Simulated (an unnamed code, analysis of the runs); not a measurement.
# A homologous series of junctions, from (CH2)3 chain with isocyanide ends, between Au (111) faces with adatoms, part 2 of 4

How fast does the conductance fall as the molecule grows?

unnamed code; DFT PBE, plane waves, PAW; relaxation of a junction, electrodes held but for their tips (the session's first sound run).

So far. Step 2 (Relaxing the junction, 87 atoms, molecule alkane C3 …): The largest force component on a free atom ends at 0.049 eV/Å, under the limit of 0.05. The apex atoms end 10.22 Å apart, and their nearest bridge atoms lie at 1.95 Å (Au–C) and 1.95 Å (Au–C).

## Step 3: The open system, 87 atoms, molecule alkane C3, isocyanide ends, units 3

This step: DFT PBE, plane waves, PAW; transmission of a junction between electrodes (unnamed code).

The cell is now read as a scatterer between two semi-infinite leads, named by two sites one period apart. The scattering states in its self-consistent potential are matched to the leads' states at each energy. A mesh across the current samples the surface zone of the faces.

Contents of input.yaml:

```yaml
crystal:
  lattice:
    - [8.8246926292, 0.0, 0.0]
    - [4.4123463146, 7.6424079975, 0.0]
    - [0.0, 0.0, 31.4025396046]
  atoms:
    - { symbol: Au, position: [0.722222222, 0.722222222, -6.0e-10] }
    - { symbol: Au, position: [0.722222222, 0.055555556, -6.0e-10] }
    - { symbol: Au, position: [0.722222222, 0.388888889, -6.0e-10] }
    - { symbol: Au, position: [0.055555556, 0.722222222, -6.0e-10] }
    - { symbol: Au, position: [0.0555555555, 0.055555556, -6.0e-10] }
    - { symbol: Au, position: [0.0555555555, 0.388888889, -6.0e-10] }
    - { symbol: Au, position: [0.388888889, 0.722222222, -6.0e-10] }
    - { symbol: Au, position: [0.3888888885, 0.055555556, -6.0e-10] }
    - { symbol: Au, position: [0.388888889, 0.388888889, -6.0e-10] }
    - { symbol: Au, position: [0.8333333335, 0.833333333, 0.0764835309] }
    - { symbol: Au, position: [0.833333333, 0.166666667, 0.0764835309] }
    - { symbol: Au, position: [0.833333333, 0.5, 0.0764835309] }
    - { symbol: Au, position: [0.166666667, 0.833333333, 0.0764835309] }
    - { symbol: Au, position: [0.1666666665, 0.166666667, 0.0764835309] }
    - { symbol: Au, position: [0.166666667, 0.5, 0.0764835309] }
    - { symbol: Au, position: [0.5, 0.833333333, 0.0764835309] }
    - { symbol: Au, position: [0.5, 0.166666667, 0.0764835309] }
    - { symbol: Au, position: [0.5, 0.5, 0.0764835309] }
    - { symbol: Au, position: [0.9444444445, 0.944444444, 0.1529670624] }
    - { symbol: Au, position: [0.944444444, 0.277777778, 0.1529670624] }
    - { symbol: Au, position: [0.9444444445, 0.611111111, 0.1529670624] }
    - { symbol: Au, position: [0.277777778, 0.944444444, 0.1529670624] }
    - { symbol: Au, position: [0.277777778, 0.277777778, 0.1529670624] }
    - { symbol: Au, position: [0.277777778, 0.611111111, 0.1529670624] }
    - { symbol: Au, position: [0.6111111115, 0.944444444, 0.1529670624] }
    - { symbol: Au, position: [0.611111111, 0.277777778, 0.1529670624] }
    - { symbol: Au, position: [0.611111111, 0.611111111, 0.1529670624] }
    - { symbol: Au, position: [0.0555555555, 0.055555556, 0.2294505934] }
    - { symbol: Au, position: [0.0555555555, 0.388888889, 0.2294505934] }
    - { symbol: Au, position: [0.055555556, 0.722222222, 0.2294505934] }
    - { symbol: Au, position: [0.3888888885, 0.055555556, 0.2294505934] }
    - { symbol: Au, position: [0.388888889, 0.388888889, 0.2294505934] }
    - { symbol: Au, position: [0.388888889, 0.722222222, 0.2294505934] }
    - { symbol: Au, position: [0.722222222, 0.055555556, 0.2294505934] }
    - { symbol: Au, position: [0.722222222, 0.388888889, 0.2294505934] }
    - { symbol: Au, position: [0.722222222, 0.722222222, 0.2294505934] }
    - { symbol: Au, position: [0.4936737291, 0.4946874521, 0.2989662682] }
    - { symbol: C, position: [0.5793838038, 0.5015537608, 0.3558415005] }
    - { symbol: "N", position: [0.6633005441, 0.5017294123, 0.3848850914] }
    - { symbol: C, position: [0.7569147788, 0.5011827965, 0.4214040135] }
    - { symbol: C, position: [0.6598503338, 0.5, 0.4617582339] }
    - { symbol: C, position: [0.7580975753, 0.4988172035, 0.5021124543] }
    - { symbol: "N", position: [0.6650299564, 0.4982705877, 0.5386313764] }
    - { symbol: C, position: [0.5809375646, 0.4984462392, 0.5676749673] }
    - { symbol: H, position: [0.7725148213, 0.6174123967, 0.4203390226] }
    - { symbol: H, position: [0.8887111812, 0.3850854966, 0.4200180353] }
    - { symbol: H, position: [0.643865707, 0.3841815744, 0.4614718559] }
    - { symbol: H, position: [0.5280472814, 0.6158184256, 0.4620446118] }
    - { symbol: H, position: [0.889927218, 0.3825876033, 0.5031774452] }
    - { symbol: H, position: [0.7737966777, 0.6149145034, 0.5034984325] }
    - { symbol: Au, position: [0.4883611812, 0.5053125479, 0.6245501996] }
    - { symbol: Au, position: [0.277777778, 0.277777778, 0.6940658744] }
    - { symbol: Au, position: [0.277777778, 0.611111111, 0.6940658744] }
    - { symbol: Au, position: [0.277777778, 0.944444444, 0.6940658744] }
    - { symbol: Au, position: [0.611111111, 0.277777778, 0.6940658744] }
    - { symbol: Au, position: [0.611111111, 0.611111111, 0.6940658744] }
    - { symbol: Au, position: [0.6111111115, 0.944444444, 0.6940658744] }
    - { symbol: Au, position: [0.944444444, 0.277777778, 0.6940658744] }
    - { symbol: Au, position: [0.9444444445, 0.611111111, 0.6940658744] }
    - { symbol: Au, position: [0.9444444445, 0.944444444, 0.6940658744] }
    - { symbol: Au, position: [0.388888889, 0.388888889, 0.7705494054] }
    - { symbol: Au, position: [0.388888889, 0.722222222, 0.7705494054] }
    - { symbol: Au, position: [0.3888888885, 0.055555556, 0.7705494054] }
    - { symbol: Au, position: [0.722222222, 0.388888889, 0.7705494054] }
    - { symbol: Au, position: [0.722222222, 0.722222222, 0.7705494054] }
    - { symbol: Au, position: [0.722222222, 0.055555556, 0.7705494054] }
    - { symbol: Au, position: [0.0555555555, 0.388888889, 0.7705494054] }
    - { symbol: Au, position: [0.055555556, 0.722222222, 0.7705494054] }
    - { symbol: Au, position: [0.0555555555, 0.055555556, 0.7705494054] }
    - { symbol: Au, position: [0.5, 0.5, 0.8470329369] }
    - { symbol: Au, position: [0.5, 0.833333333, 0.8470329369] }
    - { symbol: Au, position: [0.5, 0.166666667, 0.8470329369] }
    - { symbol: Au, position: [0.833333333, 0.5, 0.8470329369] }
    - { symbol: Au, position: [0.8333333335, 0.833333333, 0.8470329369] }
    - { symbol: Au, position: [0.833333333, 0.166666667, 0.8470329369] }
    - { symbol: Au, position: [0.166666667, 0.5, 0.8470329369] }
    - { symbol: Au, position: [0.166666667, 0.833333333, 0.8470329369] }
    - { symbol: Au, position: [0.1666666665, 0.166666667, 0.8470329369] }
    - { symbol: Au, position: [0.611111111, 0.611111111, 0.9235164684] }
    - { symbol: Au, position: [0.6111111115, 0.944444444, 0.9235164684] }
    - { symbol: Au, position: [0.611111111, 0.277777778, 0.9235164684] }
    - { symbol: Au, position: [0.9444444445, 0.611111111, 0.9235164684] }
    - { symbol: Au, position: [0.9444444445, 0.944444444, 0.9235164684] }
    - { symbol: Au, position: [0.944444444, 0.277777778, 0.9235164684] }
    - { symbol: Au, position: [0.277777778, 0.611111111, 0.9235164684] }
    - { symbol: Au, position: [0.277777778, 0.944444444, 0.9235164684] }
    - { symbol: Au, position: [0.277777778, 0.277777778, 0.9235164684] }
kpoints:
  mp_grid: { grid: [4, 4, 1] }
scf:
  occupations: { method: fermi_dirac, width: 0.1 }
hamiltonian:
  xc: pbe
output:
  transmission: { leads: [[78, 0]], e_range: [-0.7, 0.7], de: 0.035, kmesh: [4, 4] }
  dos: { projected: true, e_range: [-5, 4] }
  write_potential: true
  write_density: true
  volumetric_format: npy
```

The run is started by

```sh
> dft run input.yaml --threads 16 --pin off --max-ram 61440MiB --backend cuda --events-out ev --progress --plain --runs-dir out --max-vram 78GiB
```

Numbers of over 12 decimals in the logs are rounded to 6 here.

Log:

```text
[...]
Crystal: 87 atoms, lattice volume = 2117.847 Å³
Basis set: ecut = 420 eV, 41379 PW (Γ)
Bands: 866, of which v1, the nominal top of the filled ones, is band 721 counted from 1 (720 counted from 0)
Symmetry: 2 space group operations
[...]
k-points: 7 of 16 (time reversal used)
[...]
SCF iter   1: F=—  HF=-975161.077116 eV  |F-HF|=—  |Δ(HF+E_count)|=         —  Δρ=4.09e-3  dr2=9.38e0  ethr=1.77e-3  ⟨swp⟩=5.9  Hψ=22487  notcnv=0  defer=399
[...]
SCF iter   9: F=-975160.604935 eV  HF=-975160.604935 eV  |F-HF|=2.12e-8  |Δ(HF+E_count)|=   1.13e-7  Δρ=1.18e-6  dr2=4.71e-8  ethr=6.93e-12  ⟨swp⟩=12.7  Hψ=27257  notcnv=0
SCF 1 converged in 9 iterations: F = -975160.604935 eV  dr2 = 4.71e-8
[...]
transmission: 59 of 480 steps passed
transmission: 98 of 480 steps passed
[...]
transmission: 432 of 480 steps passed
[...]
SCF converged after 9 iterations
[...]
--- Transmission ---
  basis      : 595 plane waves across, 48 finite elements along
  points     : 10, standing for a mesh of 4 x 4
  on the GPU : 10 of these points
  filling    : by the input's occupations and mesh, since the crystals that have channels conduct as metals do. If one of these is a semiconductor, that mesh has misplaced its level
  energies   : 41 from -0.700000 to 0.700000 eV about the Fermi level, 0.035000 eV apart; the leads are filled to 0.000000 eV, and channels, transmission and decay are at 0.000000 eV
  crystal 0  : Au9, at the sites [78, 0], period 2.4018 Å, over 19.21 Å; its Hamiltonian steps by up to 21.9 meV
    offset         : up to 0.0000 Å between an atom of the period and one for which it stands
    filled         : 0.8 meV under the level at which it is neutral
    channels       : 7.687500e0 a spin
    conductance    : 8.8265e14 S/m² at 300 K; may be off by some 0.0 % by where its bands' edges are placed, 11.4 % from the k-mesh, 0.0 % from the distance to neutral
  junction   : crystal 0 to crystal 0, -0.50 to 28.50 Å
    transmission   : 7.853929e-4 a spin
    conductance    : 9.1085e10 S/m² at 300 K (9.1491e10 on every other point, 9.0704e10 on every other energy)
    error estimate : 0.4 % from the energy spacing and 51.2 % from band edges of the leads and from resonances (wavevectors taken as independent; lower de), 5.7 % from the k-mesh, 13.2 % from the steps of its leads' Hamiltonians or their offsets (lay more layers), 0.2 % from the distance to neutral
    resistance     : 1.0978e1 Ω µm² beyond half of each lead's own
```

Run time: 5.5 min. Hardware: 1 × NVIDIA GB200 with 16 threads of Arm Neoverse V2, shared host; peak memory 17 GiB.

This step gave:

```yaml
energy_at_zero_smearing: -975160.1360 eV
transmission_at_the_energy_nearest_the_fermi_level_one_spin: 7.85e-4
step_of_the_lead_s_hamiltonian: 21.9 meV
conductance_of_the_junction: 7.93e-4 G₀
conductance_of_the_bulk_lead_a_3x3_cell_mean_over_the_mesh: 7.683 G₀
channels_of_the_bulk_lead_one_spin_mean_over_the_mesh: 7.688
```

Transmission, one spin against energy, zero at the Fermi level:

```
energy (eV)  transmission, one spin
     -0.700                  1.7e-4
     -0.665                  1.8e-4
     -0.595                  2.0e-4
     -0.560                  2.1e-4
     -0.490                  2.4e-4
     -0.455                  2.6e-4
     -0.420                  3.1e-4
     -0.350                  3.5e-4
     -0.315                  3.6e-4
     -0.280                  3.9e-4
     -0.210                  4.6e-4
     -0.175                  5.0e-4
     -0.105                  6.0e-4
     -0.070                  6.5e-4
     -0.035                  7.2e-4
      0.000                  7.9e-4
      0.035                  8.6e-4
      0.070                  9.6e-4
      0.105                 0.00105
      0.175                 0.00130
      0.210                 0.00147
      0.280                 0.00251
      0.315                 0.00207
      0.350                 0.00202
      0.420                 0.00236
      0.455                 0.00262
      0.490                 0.00292
      0.560                 0.00367
      0.595                 0.00413
      0.665                 0.00528
      0.700                 0.00602
```

Table of open channels of the lead, one spin by energy, zero at the Fermi level:

| energy (eV) | open channels of the lead, one spin |
| --- | --- |
| -0.700 | 5.69 |
| -0.665 | 5.81 |
| -0.595 | 5.81 |
| -0.560 | 5.81 |
| -0.490 | 5.81 |
| -0.455 | 5.81 |
| -0.420 | 6.56 |
| -0.350 | 6.56 |
| -0.315 | 7.31 |
| -0.280 | 7.69 |
| -0.210 | 7.69 |
| -0.175 | 7.69 |
| -0.105 | 7.69 |
| -0.070 | 7.69 |
| -0.035 | 7.69 |
| 0.000 | 7.69 |
| 0.035 | 7.69 |
| 0.070 | 7.69 |
| 0.105 | 7.69 |
| 0.175 | 7.69 |
| 0.210 | 7.69 |
| 0.280 | 7.31 |
| 0.315 | 7.31 |
| 0.350 | 7.31 |
| 0.420 | 7.31 |
| 0.455 | 7.31 |
| 0.490 | 7.31 |
| 0.560 | 7.31 |
| 0.595 | 7.31 |
| 0.665 | 7.31 |
| 0.700 | 7.31 |

The planar mean of the electrostatic potential energy, less the Fermi level oscillates, so the rows of the table below give means over windows of 2.47 Å about each position, cut where the curve ends. Its maxima inside the range that stand out by 2 % of the span (Å: eV): 1.2: 0.896, 3.6: 0.920, 6.1: 0.782, 8.7: 2.92, 10.5: 3.62, 13.8: 1.81, 15.3: 1.74, 18.6: 3.63, 20.4: 2.96, 23.0: 0.954, 25.4: 0.902, 27.9: 0.661, 30.2: 0.894. Its minima: 2.5: -16.1, 4.8: -16.2, 7.3: -15.9, 9.4: 2.32, 13.1: 0.822, 14.5: 0.502, 15.7: 0.695, 19.6: 2.32, 21.8: -16.0, 24.3: -16.1, 26.6: -16.2, 29.1: -16.1.

The planar mean of the electrostatic potential energy, less the Fermi level by z; means over each step:

```
z (Å)  planar mean of the electrostatic potential energy, less the Fermi level (eV)
 1.24                                                                         -8.06
 3.71                                                                         -8.01
 6.17                                                                         -7.94
 8.64                                                                        -0.785
11.11                                                                          2.66
13.58                                                                          1.30
16.05                                                                          1.60
18.52                                                                          2.77
20.99                                                                         -5.18
23.46                                                                         -7.89
25.93                                                                         -7.84
28.40                                                                         -7.78
30.87                                                                         -5.28
```

By hand: the program gives 9.1085 × 10^10 S/m² over the cell's cross-section of 67.44 Å² = 6.744 × 10^-19 m², so one cell conducts 6.143 × 10^-8 S. Divided by G0 = 2e²/h = 7.748 × 10^-5 S this is 7.9e-4 G0, a resistance of 16279 kΩ.

The conductance is 7.9e-4 G₀. The value hangs on where a semilocal functional puts the molecule's levels, which is known only roughly. The lead's Hamiltonian steps by 21.9 meV, which the program lets pass, though it counts in the error estimate. The largest term of the program's error estimate is 51 %, from band edges of the leads and from resonances.

## Step 4: Conductance and thermopower from T(E), 87 atoms

This step: Landauer integrals over the computed T(E), interpolated linearly between its energies (analysis of the runs above).

Conductance and thermopower are moments of T(E) over the thermal window; sliding the window along E stands for a gate that leaves T(E) rigid.

Numbers from this step:

```yaml
conductance_at_300_k_interpolated_from_t_e: 7.94e-4 G₀
thermopower_at_300_k: -20.14 μV/K
lorenz_number_over_l0: 1.019
```

T(E) held rigid; rough near sharp steps of T(E). The conductance at 300 K by shift of the leads' level:

```csv
shift of the leads' level (eV),conductance at 300 K (G₀)
-0.350,3.5e-4
-0.300,3.8e-4
-0.250,4.2e-4
-0.200,4.7e-4
-0.150,5.4e-4
-0.100,6.1e-4
-0.050,6.9e-4
0.000,7.9e-4
0.050,9.1e-4
0.100,0.00106
0.150,0.00125
0.200,0.00158
0.250,0.00202
0.300,0.00218
0.350,0.00216
```

T(E) held rigid; rough near sharp steps of T(E). Table of thermopower at 300 K by shift of the leads' level:

```
shift of the leads' level (eV)  thermopower at 300 K (μV/K)
                        -0.350                        -12.3
                        -0.300                        -13.9
                        -0.250                        -16.5
                        -0.200                        -17.8
                        -0.150                        -18.5
                        -0.100                        -18.9
                        -0.050                        -19.4
                         0.000                        -20.1
                         0.050                        -21.2
                         0.100                        -23.5
                         0.150                        -29.7
                         0.200                        -36.1
                         0.250                        -23.1
                         0.300                        -2.84
                         0.350                        -4.78
```

The two levels move by half the bias each and T(E) is held rigid. The current from the zero-bias T(E) by bias:

```csv
bias (V),current from the zero-bias T(E) (μA)
0.000,0
0.100,0.00618
0.200,0.0125
0.300,0.0192
0.400,0.0266
0.500,0.0353
0.600,0.0451
0.700,0.0549
0.800,0.0648
```

By hand, Mott's formula: S = −(π²k²T/3e) d ln T/dE, and π²k²T/3e = 7.33 μV/K × eV at 300 K. The computed T is 6.5e-4 at -0.070 eV and 9.6e-4 at +0.070 eV, so d ln T/dE ≈ 2.73 per eV and S ≈ -20.0 μV/K, against -20.1 from the integrals.

The thermopower is -20.1 μV/K. The Lorenz ratio is 1.02, where the Wiedemann-Franz law gives 1. These values rest on a semilocal level alignment and on the mesh across the current. Moving the level by up to 0.1 eV either way gives -23 to -19 μV/K.

[end of part 2 of 4]

[Logs are printed without paths, hosts, clocks, repeated set-up lines and the standing remarks that a program may print on its own settings, such as how far it seeks lower states.]

[Hosts, paths, dates, database ids (printed as entryN), source tags and the programs' standing remarks are cut or masked in the printed files.]
